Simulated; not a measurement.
# Photoemission of amorphous Ga2O3, part 7 of 7

Aim: make a small model of amorphous Ga2O3 and see how disorder spreads its core levels and valence spectrum.

DFT, LDA, plane-wave PAW, scalar-relativistic; PAW set soft_1.

So far. Step 7 (Valence states): The largest force component on a free atom is 0.013 eV/Å, so the atoms are at rest for these settings too.

## 9. Z+1 stand-in on atom 2

System of this step: Ga11GeO18. The cell holds 30 atoms: 11 Ga, 1 Ge and 18 O. Its edges and angles: a = 7.063 Å, b = 7.063 Å, c = 7.063 Å, α = 90.0°, β = 90.0°, γ = 90.0°.

The same swap on atom 2.

input.yaml reads:

```yaml
crystal:
  lattice:
    - [7.0631964472, 0.0, 0.0]
    - [0.0, 7.0631964472, 0.0]
    - [0.0, 0.0, 7.0631964472]
  atoms:
    - { symbol: Ga, position: [1.1563186355, 0.8750952147, 0.4712135424] }
    - { symbol: Ge, position: [0.5567134675, 0.3520537834, 0.1819668969] }
    - { symbol: Ga, position: [1.1990133381, 0.6663495469, 0.1411388083] }
    - { symbol: Ga, position: [0.2532405569, 1.0089415024, 0.8521811165] }
    - { symbol: Ga, position: [0.8241268375, 0.5944760853, 0.3912042894] }
    - { symbol: Ga, position: [0.3328803569, 0.5005508514, 0.4701763047] }
    - { symbol: Ga, position: [0.5798037018, 0.8445258954, 0.138960677] }
    - { symbol: Ga, position: [0.8992921255, 0.7073012552, 0.8037173901] }
    - { symbol: Ga, position: [0.5318512569, 1.1178246718, 0.5053317834] }
    - { symbol: Ga, position: [0.9794089479, 0.3373038864, 0.0657130041] }
    - { symbol: Ga, position: [0.7426263471, 1.1010829543, 0.8400856907] }
    - { symbol: Ga, position: [1.0138492314, 0.2540909368, 0.5342497228] }
    - { symbol: O, position: [0.8066138602, 1.1102305006, 0.5917122496] }
    - { symbol: O, position: [0.5504850764, 0.3722755154, 0.4591052475] }
    - { symbol: O, position: [0.7201850987, 1.3131731996, -0.0187243946] }
    - { symbol: O, position: [0.1075335829, 0.8423824328, 0.7177220777] }
    - { symbol: O, position: [0.2943557804, 0.4234018581, 0.1918113287] }
    - { symbol: O, position: [0.3656857815, 0.7458167721, 0.3924890742] }
    - { symbol: O, position: [-0.2579875547, 0.6583954721, 0.6177679615] }
    - { symbol: O, position: [0.4810345249, 1.0796001086, 0.7557833648] }
    - { symbol: O, position: [0.1204765241, 0.4764476889, -0.3951132043] }
    - { symbol: O, position: [1.0280922531, 0.5692722737, -0.0264988422] }
    - { symbol: O, position: [1.0034023088, 0.7674076877, 0.2970413738] }
    - { symbol: O, position: [0.3439436873, 0.84191388, 0.0265758156] }
    - { symbol: O, position: [0.5700788869, 1.0755208953, 0.2534400698] }
    - { symbol: O, position: [1.0542729259, 0.1607552697, 0.9019834153] }
    - { symbol: O, position: [0.9112622356, 0.3550484539, 0.3124220951] }
    - { symbol: O, position: [0.7662718244, 0.8774306741, -0.0426576664] }
    - { symbol: O, position: [1.2284782223, 1.1193351792, 0.4722826238] }
    - { symbol: O, position: [0.6528977726, 0.6078392949, 0.1967328968] }
kpoints:
  mp_grid: { grid: [2, 2, 2] }
scf:
  occupations: { method: fermi_dirac, width: 0.03 }
  n_extra_bands: 25
hamiltonian:
  xc: lda
  pseudopotentials: { kind: paw, paw: { folder: soft_1 }, xc_functional: pbe }
output:
  forces: true
  stress: true
```

Command:

```sh
$ dft run input.yaml --threads 8 --pin off --max-ram 23552MiB --backend cpu --events-out ev --progress --plain --runs-dir out
```

Numbers of over 12 decimals in the logs are rounded to 6 here.

Output:

```text
[...]
Crystal: 30 atoms, lattice volume = 352.374 Å³
Basis set: ecut = 420 eV, 6931 PW (Γ)
Bands: 158, of which v1, the nominal top of the filled ones, is band 133 counted from 1 (132 counted from 0)
Symmetry: 1 space group operations
[...]
k-points: 8
[...]
atom  27  O     -0.18343618     0.02539793    -0.06558320
  atom  28  O     -0.02419957    -0.04707714     0.07043222
  atom  29  O      0.10277108     0.07346802    -0.06890972
  atom  30  O     -0.17157120    -0.73397341    -0.04240875
  max |Σ_I F_I| component: 5.78e-6 eV/Å
--- Stress (GPa, compression-positive) ---
        2.095192       0.028374       1.787843
        0.028374      10.569853      -0.746212
        1.787843      -0.746212       9.203185
  P = ⅓ Tr σ = 7.2894 GPa (72.894 kbar)
[key lines of the parts left out:]
SCF converged after 13 iterations
Free energy (F): -54992.355276 eV
Fermi energy:    9.432460 eV
```

Run time: 6.5 s. Hardware: 8 threads of Arm Neoverse V1, shared host; peak memory 2.1 GiB.

This step gave:

```
free energy             : -54992.3553 eV
energy at zero smearing : -54992.3526 eV
smearing term TS        : 0.005386 eV
Fermi energy            : 9.432 eV
pressure                : 7.289 GPa
```

The run ends at a pressure of 7.29 GPa, with forces up to 0.75 eV/Å.

## 10. Z+1 stand-in on atom 3

System of this step: Ga11GeO18. The cell holds 30 atoms: 11 Ga, 1 Ge and 18 O. Cell: a = 7.063 Å, b = 7.063 Å, c = 7.063 Å, α = 90.0°, β = 90.0°, γ = 90.0°.

The same swap on atom 3.

input.yaml: that of step 9 with these lines changed.

```diff
@@ -7,4 +7,4 @@
     - { symbol: Ga, position: [1.1563186355, 0.8750952147, 0.4712135424] }
-    - { symbol: Ge, position: [0.5567134675, 0.3520537834, 0.1819668969] }
-    - { symbol: Ga, position: [1.1990133381, 0.6663495469, 0.1411388083] }
+    - { symbol: Ga, position: [0.5567134675, 0.3520537834, 0.1819668969] }
+    - { symbol: Ge, position: [1.1990133381, 0.6663495469, 0.1411388083] }
     - { symbol: Ga, position: [0.2532405569, 1.0089415024, 0.8521811165] }
```

Output:

```text
[...]
Crystal: 30 atoms, lattice volume = 352.374 Å³
Basis set: ecut = 420 eV, 6931 PW (Γ)
Bands: 158, of which v1, the nominal top of the filled ones, is band 133 counted from 1 (132 counted from 0)
Symmetry: 1 space group operations
[...]
k-points: 8
[...]
atom  27  O      0.02727146     0.09517191    -0.06083016
  atom  28  O      0.08989735    -0.15842481     0.02082566
  atom  29  O      0.00694728    -0.02193825    -0.07724235
  atom  30  O     -0.03885136     0.01021595    -0.04979290
  max |Σ_I F_I| component: 1.44e-5 eV/Å
--- Stress (GPa, compression-positive) ---
        2.206495       0.534496       2.258341
        0.534496      10.511113      -1.316355
        2.258341      -1.316355       9.442993
  P = ⅓ Tr σ = 7.3869 GPa (73.869 kbar)
[key lines of the parts left out:]
SCF converged after 13 iterations
Free energy (F): -54992.159825 eV
Fermi energy:    9.787693 eV
```

Run time: 6.7 s. Hardware: 8 threads; peak memory 2.1 GiB; 47 s of CPU time.

This step gave:

```
free energy             : -54992.1598 eV
energy at zero smearing : -54992.1593 eV
smearing term TS        : 0.001088 eV
Fermi energy            : 9.788 eV
pressure                : 7.387 GPa
```

The run ends at a pressure of 7.39 GPa, with forces up to 0.85 eV/Å.

## 11. Shifts from the Z+1 runs

An atom with a screened core hole acts like the next element, so the difference of two such total energies is the shift between the two sites; positive is more bound. Shifts count from the last listed atom of each element.

```csv
atom,region,replaced by,shell meant,free energy (eV),shift (eV)
Ga1,-,Ge,2p,-54992.345,-0.19
Ga2,-,Ge,2p,-54992.355,-0.20
Ga3,-,Ge,2p,-54992.160,+0.00
```

The stand-in's nearest image is 7.1 Å away. The method gives no absolute levels and the same shift for every shell of an atom.

## 12. Results

| Item | Value |
| --- | --- |
| strongest listed peak within 13 eV of the zero, at 1486.7 eV | 12.9 eV binding, mostly Ga 3d |
| strongest listed peak within 13 eV of the zero, at 21.2 eV | 0.9 eV binding, mostly O 2p |
| spread of the Ga level over the listed sites | 0.20 eV |

In words: Over the listed sites the core levels spread as follows: Ga 0.20 eV. Among the sites run, the most bound Ga 2p level is that of Ga3, bonded to 5 O; the least bound, 0.20 eV shallower, that of Ga2, bonded to 5 O. At 21.2 eV the valence spectrum has its highest listed peaks within 10.8 eV at 0.9 eV (O 2p), 2.8 eV (O 2p), 3.5 eV (O 2p), 4.4 eV (O 2p) and 6.3 eV (O 2p). At 1486.7 eV the valence spectrum has its highest listed peak within 13 eV at 12.9 eV (Ga 3d). The shell named is the one with most of the intensity, cross sections included, not always the one with most states there. In the main run, from 1486.7 eV towards hard X-rays the O 2s share grows by 25 points, as its cross section falls more slowly with photon energy than those of the shells it gains on. Semilocal functionals put filled localised shells such as Ga 3d too near the top of the filled states. The spectra rest on a 2×2×2 mesh, so closely spaced maxima can be ripples of the mesh. The dynamics last under a picosecond in a cell of a few dozen atoms, so the model holds more coordination defects than a real glass, and only a few sites got holes.

[Logs are printed without paths, hosts, clocks, repeated set-up lines and the standing remarks that a program may print on its own settings, such as how far it seeks lower states.]

[Hosts, paths, dates, database ids (printed as entryN), source tags and the programs' standing remarks are cut or masked in the printed files.]

[Maps of the electrostatic potential energy from the program leave out the sawtooth potential of an applied field or a dipole correction, so their vacuum need not be flat; work functions include it.]
